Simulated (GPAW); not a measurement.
# Screening of a field by 1T-SiTe2 monolayer

Aim: the dipole that a field along the normal induces in 1T-SiTe2 monolayer.

Method: GPAW, PAW setups; layer in a repeated cell with vacuum, relaxation of atoms and in-plane cell, in the first sound run; inputs show where later runs differ, in GPAW 26.7.0.

**1. The structure**

The cell holds 3 atoms: 2 Te and 1 Si. Its edges and angles: a = 3.423 Å, b = 3.423 Å, c = 20.721 Å, α = 90.0°, β = 90.0°, γ = 120.0°. Vacuum lies along c.

**2. Relaxation**

Forces are removed first; all later runs use this geometry.

Input file run.py:

```python
import json
import numpy as np
from ase import Atoms
from ase.filters import FrechetCellFilter
from ase.optimize import BFGS
from gpaw import GPAW, PW

slab = Atoms(
    ['Te', 'Si', 'Te'],
    positions=[
        [1.71130, 0.98802, 9.00000],
        [0.00000, 0.00000, 10.36032],
        [-0.00000, 1.97604, 11.72065]],
    cell=[[3.4226, 0.0, 0.0], [-1.7113, 2.96406, 0.0], [0.0, 0.0, 20.7206]],
    pbc=[True, True, True])

slab.calc = GPAW(mode=PW(600), xc='PBE', kpts={'size': (9, 9, 1), 'gamma': True},
                 occupations={'name': 'fermi-dirac', 'width': 0.05}, nbands='200%',
                 convergence={'density': 1e-05}, maxiter=200,
                 symmetry={'tolerance': 1e-3}, txt='slab.txt')
result = {}
# The in-plane cell is free; stress needs a cell that repeats along all three vectors
path = []
opt = BFGS(FrechetCellFilter(slab, mask=[1, 1, 0, 0, 0, 1]), maxstep=0.2)
opt.attach(lambda: path.append((slab.get_potential_energy(), slab.positions.tolist(), slab.get_forces().tolist())))
result['relaxed'] = bool(opt.run(fmax=0.02, steps=45))
result['path'] = path
result['cell'] = slab.cell.tolist()
print('in-plane lattice', slab.cell.cellpar().round(4)[[0, 1, 5]])
energy = slab.get_potential_energy()
fermi = slab.calc.get_fermi_level()
v = slab.calc.get_electrostatic_potential().mean((0, 1)) - fermi
n = slab.calc.get_pseudo_density().mean((0, 1))
L = slab.cell[2, 2]
z = np.arange(len(v)) * L / len(v)
low, high = slab.positions[:, 2].min(), slab.positions[:, 2].max()
below, above = np.interp([low - 6.8, high + 6.8], z, v)
slopes = [np.interp(x, z, np.gradient(v, z)) for x in (low - 6.8, high + 6.8)]
eps = np.array([[slab.calc.get_eigenvalues(k, s) for k in range(len(slab.calc.get_ibz_k_points()))]
                for s in range(slab.calc.get_number_of_spins())]) - fermi
top, bottom = eps[eps < 0].max(), eps[eps > 0].min()
dipole = slab.get_dipole_moment()[2]
print(f'energy {energy:.4f} eV, Fermi level {fermi:.4f} eV, dipole {dipole:.5f} e A')
print(f'potential 6.8 A off the faces, from the Fermi level: lower {below:.4f} eV, upper {above:.4f} eV')
print(f'slope of the potential there: lower {slopes[0]:.5f}, upper {slopes[1]:.5f} eV/A')
print(f'nearest levels on the mesh: {top:.4f} and {bottom:.4f} eV')
print('magnetic moment', round(slab.get_magnetic_moment(), 3))
result.update(energy=energy, fermi=fermi, dipole=dipole, below=below, above=above, slopes=slopes, edges=[top, bottom],
              z=z.tolist(), v=v.tolist(), n=n.tolist(), positions=slab.positions.tolist(),
              forces=slab.get_forces(apply_constraint=False).tolist(), moments=slab.get_magnetic_moments().tolist())
json.dump(result, open('result.json', 'w'))
```

Run with:

```bash
$ OMP_NUM_THREADS=1 OPENBLAS_NUM_THREADS=1 python run.py
```

Output:

```text
Step          Energy          fmax
BFGS:    0       -8.825203        6.377971
BFGS:    1      -10.454374        3.587328
BFGS:    2      -11.516921        1.211039
BFGS:    3      -11.659895        0.464079
BFGS:    4      -11.676795        0.177547
BFGS:    5      -11.678467        0.140980
BFGS:    6      -11.680456        0.147442
BFGS:    7      -11.682653        0.103004
BFGS:    8      -11.683653        0.034577
BFGS:    9      -11.683814        0.008773
in-plane lattice [  3.7925   3.7925 120.    ]
energy -11.6768 eV, Fermi level -1.2993 eV, dipole -0.00009 e A
potential 6.8 A off the faces, from the Fermi level: lower 4.7666 eV, upper 4.7652 eV
slope of the potential there: lower 0.00044, upper 0.00028 eV/A
nearest levels on the mesh: -0.0218 and 0.0289 eV
magnetic moment 0.0
```

Run time: 3.1 min. Hardware: 1 thread of Intel Xeon Platinum 8488C (Sapphire Rapids), shared host; peak memory 0.36 GiB.

This step gave:

```
dipole along the normal                    : -8.76e-5 e·Å
levels nearest the Fermi level on the mesh : -0.02179, 0.02892 eV from the Fermi level
```

Table of electrostatic potential energy of an electron (without an applied field's), less the Fermi level, planar mean by z:

```
z (Å)  electrostatic potential energy of an electron (without an applied field's), less the Fermi level, planar mean (eV)
  0.0                                                                                                                4.77
  0.5                                                                                                                4.77
  1.0                                                                                                                4.77
  1.5                                                                                                                4.77
  2.0                                                                                                                4.77
  2.5                                                                                                                4.77
  3.0                                                                                                                4.77
  3.5                                                                                                                4.77
  4.0                                                                                                                4.77
  4.5                                                                                                                4.77
  5.0                                                                                                                4.77
  5.5                                                                                                                4.76
  6.0                                                                                                                4.74
  6.5                                                                                                                4.65
  7.0                                                                                                                4.31
  7.5                                                                                                                2.92
  8.0                                                                                                               -2.23
  8.5                                                                                                               -14.4
  9.0                                                                                                               -14.3
  9.5                                                                                                               -4.65
 10.0                                                                                                               -6.57
 10.5                                                                                                               -9.07
 11.0                                                                                                               -4.17
 11.5                                                                                                               -9.06
 12.0                                                                                                               -17.6
 12.5                                                                                                               -7.00
 13.0                                                                                                                1.38
 13.5                                                                                                                3.91
 14.0                                                                                                                4.55
 14.5                                                                                                                4.71
 15.0                                                                                                                4.75
 15.5                                                                                                                4.76
 16.0                                                                                                                4.76
 16.5                                                                                                                4.76
 17.0                                                                                                                4.76
 17.5                                                                                                                4.76
 18.0                                                                                                                4.76
 18.5                                                                                                                4.77
 19.0                                                                                                                4.77
 19.5                                                                                                                4.77
 20.0                                                                                                                4.77
 20.5                                                                                                                4.77
```

The pseudo valence density, planar mean oscillates, so the rows of the table below give means over windows of 1.04 Å about each position, cut where the curve ends. Its maxima inside the range that stand out by 2 % of the span (Å: e/Å³): 8.3: 0.257, 9.3: 0.331, 11.4: 0.331, 12.4: 0.257. Its minima: 8.8: 0.109, 10.4: 0.176, 11.9: 0.109.

Pseudo valence density, planar mean against z; means over each step:

```
z (Å)  pseudo valence density, planar mean (e/Å³)
 3.64                                      2.4e-6
 4.68                                      4.4e-5
 5.72                                      8.0e-4
 6.76                                      0.0145
 7.80                                       0.154
 8.84                                       0.205
 9.88                                       0.250
10.92                                       0.260
11.96                                       0.200
13.00                                       0.138
14.04                                      0.0117
15.08                                      6.5e-4
16.12                                      3.6e-5
17.16                                      2.0e-6
```

The relaxation lowered the energy of the cell by 2.86 eV (energies extrapolated to zero smearing; the optimiser's log prints free energies). The largest force left on a free atom is 0.0031 eV/Å.

**3. Plane waves, PBE**

With the geometry fixed, the planar mean of the potential gives the vacuum level on each side.

This step: GPAW, PAW setups; slab in vacuum (GPAW 26.7.0).

The cell differs from the one that the last finished run ended in (c 20.721 → 21.246 Å).

run.py, as its differences from that of step 2:

```diff
@@ -3,4 +3,2 @@
 from ase import Atoms
-from ase.filters import FrechetCellFilter
-from ase.optimize import BFGS
 from gpaw import GPAW, PW
@@ -10,21 +8,14 @@
     positions=[
-        [1.71130, 0.98802, 9.00000],
-        [0.00000, 0.00000, 10.36032],
-        [-0.00000, 1.97604, 11.72065]],
-    cell=[[3.4226, 0.0, 0.0], [-1.7113, 2.96406, 0.0], [0.0, 0.0, 20.7206]],
-    pbc=[True, True, True])
+        [1.89626, 1.09480, 9.00000],
+        [0.00000, 0.00000, 10.62293],
+        [0.00000, 2.18961, 12.24586]],
+    cell=[[3.79251, -0.0, 0.0], [-1.89626, 3.28441, 0.0], [0.0, 0.0, 21.2459]],
+    pbc=[True, True, False])
 
-slab.calc = GPAW(mode=PW(600), xc='PBE', kpts={'size': (9, 9, 1), 'gamma': True},
+slab.calc = GPAW(mode=PW(400), xc='PBE', kpts={'size': (9, 9, 1), 'gamma': True},
                  occupations={'name': 'fermi-dirac', 'width': 0.05}, nbands='200%',
                  convergence={'density': 1e-05}, maxiter=200,
+                 poissonsolver={'dipolelayer': 'xy'},
                  symmetry={'tolerance': 1e-3}, txt='slab.txt')
 result = {}
-# The in-plane cell is free; stress needs a cell that repeats along all three vectors
-path = []
-opt = BFGS(FrechetCellFilter(slab, mask=[1, 1, 0, 0, 0, 1]), maxstep=0.2)
-opt.attach(lambda: path.append((slab.get_potential_energy(), slab.positions.tolist(), slab.get_forces().tolist())))
-result['relaxed'] = bool(opt.run(fmax=0.02, steps=45))
-result['path'] = path
-result['cell'] = slab.cell.tolist()
-print('in-plane lattice', slab.cell.cellpar().round(4)[[0, 1, 5]])
 energy = slab.get_potential_energy()
```

Output:

```text
energy -11.6546 eV, Fermi level -1.3839 eV, dipole -0.00104 e A
potential 6.8 A off the faces, from the Fermi level: lower 4.7620 eV, upper 4.7682 eV
slope of the potential there: lower 0.00008, upper -0.00008 eV/A
nearest levels on the mesh: -0.0215 and 0.0286 eV
magnetic moment 0.0
```

The job ended after 11 s (1 thread; peak memory 0.2 GiB).

Numbers from this step:

```
dipole along the normal                    : -0.001045 e·Å
levels nearest the Fermi level on the mesh : -0.02154, 0.02858 eV from the Fermi level
upper work function                        : 4.768 eV
lower work function                        : 4.762 eV
```

Electrostatic potential energy of an electron (without an applied field's), less the Fermi level, planar mean against z:

z (Å), electrostatic potential energy of an electron (without an applied field's), less the Fermi level, planar mean (eV) and a bar from the least value:
```
      0.0        4.8 ##############################
      0.5        4.8 ##############################
      1.0        4.8 ##############################
      1.5        4.8 ##############################
      2.0        4.8 ##############################
      2.5        4.8 ##############################
      3.0        4.8 ##############################
      3.5        4.8 ##############################
      4.0        4.8 ##############################
      4.5        4.8 ##############################
      5.0        4.8 ##############################
      5.5        4.8 ##############################
      6.0        4.7 ##############################
      6.5        4.7 ##############################
      7.0        4.5 ##############################
      7.5        3.9 #############################
      8.0        1.2 #########################
      8.5       -7.5 ##############
      9.0      -17.7 
      9.5       -8.7 ############
     10.0       -4.2 ##################
     10.5       -9.2 ###########
     11.0       -6.4 ###############
     11.5       -4.8 #################
     12.0      -14.6 ####
     12.5      -14.0 #####
     13.0       -1.9 #####################
     13.5        3.0 ############################
     14.0        4.3 #############################
     14.5        4.7 ##############################
     15.0        4.7 ##############################
     15.5        4.8 ##############################
     16.0        4.8 ##############################
     16.5        4.8 ##############################
     17.0        4.8 ##############################
     17.5        4.8 ##############################
     18.0        4.8 ##############################
     18.5        4.8 ##############################
     19.0        4.8 ##############################
     19.5        4.8 ##############################
     20.0        4.8 ##############################
     20.5        4.8 ##############################
     21.0        4.8 ##############################
```

The pseudo valence density, planar mean oscillates, so the rows of the table below give means over windows of 1.08 Å about each position, cut where the curve ends. Its maxima inside the range that stand out by 2 % of the span (Å: e/Å³): 8.5: 0.260, 9.5: 0.329, 11.7: 0.329, 12.8: 0.261. Its minima: 8.9: 0.112, 10.6: 0.177, 12.4: 0.112.

Table of pseudo valence density, planar mean by z; means over each step:

```
z (Å)  pseudo valence density, planar mean (e/Å³)
 3.78                                      1.8e-6
 4.86                                      3.6e-5
 5.94                                      7.4e-4
 7.02                                      0.0149
 8.10                                       0.159
 9.18                                       0.215
10.26                                       0.236
11.34                                       0.275
12.42                                       0.192
13.50                                      0.0912
14.58                                     0.00571
15.66                                      2.8e-4
16.74                                      1.4e-5
```

The potential is flat to 8.3e-5 eV/Å where it is read, so the vacuum is wide enough.

**4. Field on**

A uniform field along the normal polarises the slab; the atoms stay fixed, so this is the electronic response alone.

run.py, as its differences from that of step 3:

```diff
@@ -4,2 +4,3 @@
 from gpaw import GPAW, PW
+from gpaw.external import ConstantElectricField
 
@@ -18,2 +19,3 @@
                  poissonsolver={'dipolelayer': 'xy'},
+                 external=ConstantElectricField(-0.2, [0, 0, 1]),
                  symmetry={'tolerance': 1e-3}, txt='slab.txt')
```

Output:

```text
energy -11.6628 eV, Fermi level -1.3863 eV, dipole -0.08187 e A
potential 6.8 A off the faces, from the Fermi level: lower 4.1740 eV, upper 5.3632 eV
slope of the potential there: lower 0.00008, upper -0.00008 eV/A
nearest levels on the mesh: -0.0215 and 0.0286 eV
magnetic moment 0.0
```

Wall time 39 s (1 thread); peak memory 0.26 GiB.

This step gave:

```
dipole along the normal                                         : -0.08187 e·Å
levels nearest the Fermi level on the mesh                      : -0.02152, 0.02855 eV from the Fermi level
potential below the slab, the applied field's own ramp left out : 4.174 eV from the Fermi level
potential above the slab, the applied field's own ramp left out : 5.363 eV from the Fermi level
```

The electrostatic potential energy of an electron (without an applied field's), less the Fermi level, planar mean by z:

z (Å), electrostatic potential energy of an electron (without an applied field's), less the Fermi level, planar mean (eV) and a bar from the least value:
```
      0.0        4.8 #############################
      0.5        4.2 ############################
      1.0        4.2 ############################
      1.5        4.2 ############################
      2.0        4.2 ############################
      2.5        4.2 ############################
      3.0        4.2 ############################
      3.5        4.2 ############################
      4.0        4.2 ############################
      4.5        4.2 ############################
      5.0        4.2 ############################
      5.5        4.2 ############################
      6.0        4.2 ############################
      6.5        4.1 ############################
      7.0        4.0 ############################
      7.5        3.3 ###########################
      8.0        0.7 ########################
      8.5       -7.9 #############
      9.0      -18.0 
      9.5       -8.9 ############
     10.0       -4.4 ##################
     10.5       -9.2 ###########
     11.0       -6.3 ###############
     11.5       -4.6 #################
     12.0      -14.4 #####
     12.5      -13.6 ######
     13.0       -1.5 #####################
     13.5        3.5 ############################
     14.0        4.9 #############################
     14.5        5.2 ##############################
     15.0        5.3 ##############################
     15.5        5.4 ##############################
     16.0        5.4 ##############################
     16.5        5.4 ##############################
     17.0        5.4 ##############################
     17.5        5.4 ##############################
     18.0        5.4 ##############################
     18.5        5.4 ##############################
     19.0        5.4 ##############################
     19.5        5.4 ##############################
     20.0        5.4 ##############################
     20.5        5.4 ##############################
     21.0        5.2 ##############################
```

The dipole is now -0.0819 e Å, against -0.0010 in the run without a field.

(Part 1 of 2 ends here.)

[Logs are printed without paths, hosts, clocks, repeated set-up lines and the standing remarks that a program may print on its own settings, such as how far it seeks lower states.]

[Hosts, paths, dates, database ids (printed as entryN), source tags and the programs' standing remarks are cut or masked in the printed files.]
